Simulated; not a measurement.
Entries from a set of simulations; values are calculated unless marked as measured.

## Current across vacuum gaps: Zn(0001) / 4.75 Å vacuum / Zn(0001) and others

The cell holds 20 atoms: 20 Zn. Its edges and angles: a = 2.665 Å, b = 2.665 Å, c = 63.270 Å, α = 90.0°, β = 90.0°, γ = 120.0°. It derives from Zn. Regions: left lead, 10 atoms (10 Zn); right lead, 10 atoms (10 Zn). Vacuum lies along c.

| Property | Result |
| --- | --- |
| method | plane-wave DFT, PBE, PAW files; density and current solved under bias between two reservoirs (Landauer), atoms on ideal sites; PAW set soft_1 |
| program | unnamed code |
| settings of one run | cutoff 420 eV, 8×8×1 k-mesh, Fermi-Dirac occupations, smearing width 0.1 eV, left face Zn(0001), right face Zn(0001), gap 4.75 A, plane to plane, PAW set soft 1 |
| cost | 3 runs, 11 min in all on 4 threads of Arm Neoverse V1, shared host (the runs of this entry) |
| notes | The program’s warnings: xc potential rough in thin density. |
| I/V at 0.6 V, gap 3.25 Å | 0.4173 G0 per cell |
| I/V at 0.6 V, gap 4.75 Å | 0.05442 G0 per cell |
| I/V at 0.6 V, gap 6.5 Å | 0.002251 G0 per cell |
| decay constant β over all gaps | 1.61 Å⁻¹ |
| decay constant β between the two widest gaps | 1.82 Å⁻¹ |
| apparent barrier ħ²β²/8m from the widest gaps | 3.16 eV |

Between the two widest gaps the current (at 0.6 V) falls by a factor of 6.2 per ångström (β = 1.8 Å⁻¹), an apparent barrier of 3.2 eV. The gaps are counted from plane to plane of nuclei.

[Hosts, paths, dates, database ids (printed as entryN), source tags and the programs' standing remarks are cut or masked in the printed files.]
